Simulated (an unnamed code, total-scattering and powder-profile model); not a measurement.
## The PDF of SrTi

Space group Cmcm (no. 63), a = 3.5116 Å, b = 16.3804 Å, c = 4.5214 Å.

```csv
site,atom,x,y,z
4c,Sr,1/2,0.6520,1/4
4c,Ti,1/2,0.9705,1/4
```

The structure is made up (other elements in a known structure type) and was relaxed with DFT (PBE) in that symmetry; it need not be stable.

G(r) = 4πr[ρ(r) − ρ₀] is calculated in real space: each pair gives a Gaussian of variance (Ui + Uj)(1 − δ₂/r² + Qbroad²r²) and weight bi bj/⟨b⟩², damped by exp(−(Qdamp r)²/2) and cut at Qmax. Settings: X-ray weights (bi = Z), Uiso Sr 0.0077, Ti 0.0091 Å², Qmax 30 Å⁻¹, Qdamp 0.06 Å⁻¹, Qbroad 0 Å⁻¹, δ₂ 0 Å², r up to 12.0 Å.

Predict G(r) up to 12 Å.

| maximum (Å) | G (Å⁻²) | heaviest pairs near it |
| --- | --- | --- |
| 2.45 | -0.3 | Ti–Ti 2.459 Å, 2 per Ti on average |
| 3.49 | 5.3 | Sr–Ti 3.453 to 3.495 Å, 6 per Sr on average; Sr–Sr 3.512 Å, 2 per Sr on average |

Weights bi bj/⟨b⟩² an atom pair: Sr–Sr 1.60, Sr–Ti 0.93, Ti–Ti 0.54.

Maxima of clear prominence from the shortest distance on, r in Å (G in Å⁻²): 2.45 (-0.3), 3.49 (5.3), 4.33 (1.8), 5.70 (2.2), 6.54 (1.4), 7.63 (1.7), 8.37 (0.5), 9.18 (1.3), 9.66 (4.2), 10.88 (0.6), 11.54 (1.3).

```text
 1.00  -0.39   1.20  -0.46   1.40  -0.54   1.60  -0.62
 1.80  -0.69   2.00  -0.77   2.20  -0.74   2.40  -0.34
 2.60  -0.62   2.80  -1.04   3.00  -1.13   3.20  -0.64
 3.40   3.92   3.60   3.27   3.80  -1.04   4.00  -1.30
 4.20   0.73   4.40   1.46   4.60  -0.35   4.80  -1.65
 5.00  -1.72   5.20  -1.31   5.40  -0.77   5.60   1.34
 5.80   1.42   6.00   0.55   6.20   0.08   6.40   0.32
 6.60   1.04   6.80  -0.94   7.00  -0.79   7.20  -0.71
 7.40   0.83   7.60   1.68   7.80   0.32   8.00  -2.32
 8.20  -1.45   8.40   0.42   8.60  -1.60   8.80  -0.41
 9.00   0.30   9.20   1.28   9.40   0.71   9.60   3.85
 9.80   2.54  10.00  -1.67  10.20  -2.26  10.40  -1.35
10.60  -0.99  10.80   0.43  11.00   0.16  11.20  -1.22
11.40   0.19  11.60   1.02  11.80  -0.53  12.00  -0.84
```
(pairs of r in Å and G in Å⁻²)

The run (unnamed code, cell relaxation, PBE, SrTi, 4 atoms, k-mesh 6×6×6, cutoff 420 eV) took 59 s on 4 threads of Arm Neoverse V1, shared host.

[Logs are printed without paths, hosts, clocks, repeated set-up lines and the standing remarks that a program may print on its own settings, such as how far it seeks lower states.]

[A formula made up here can match a known compound.]
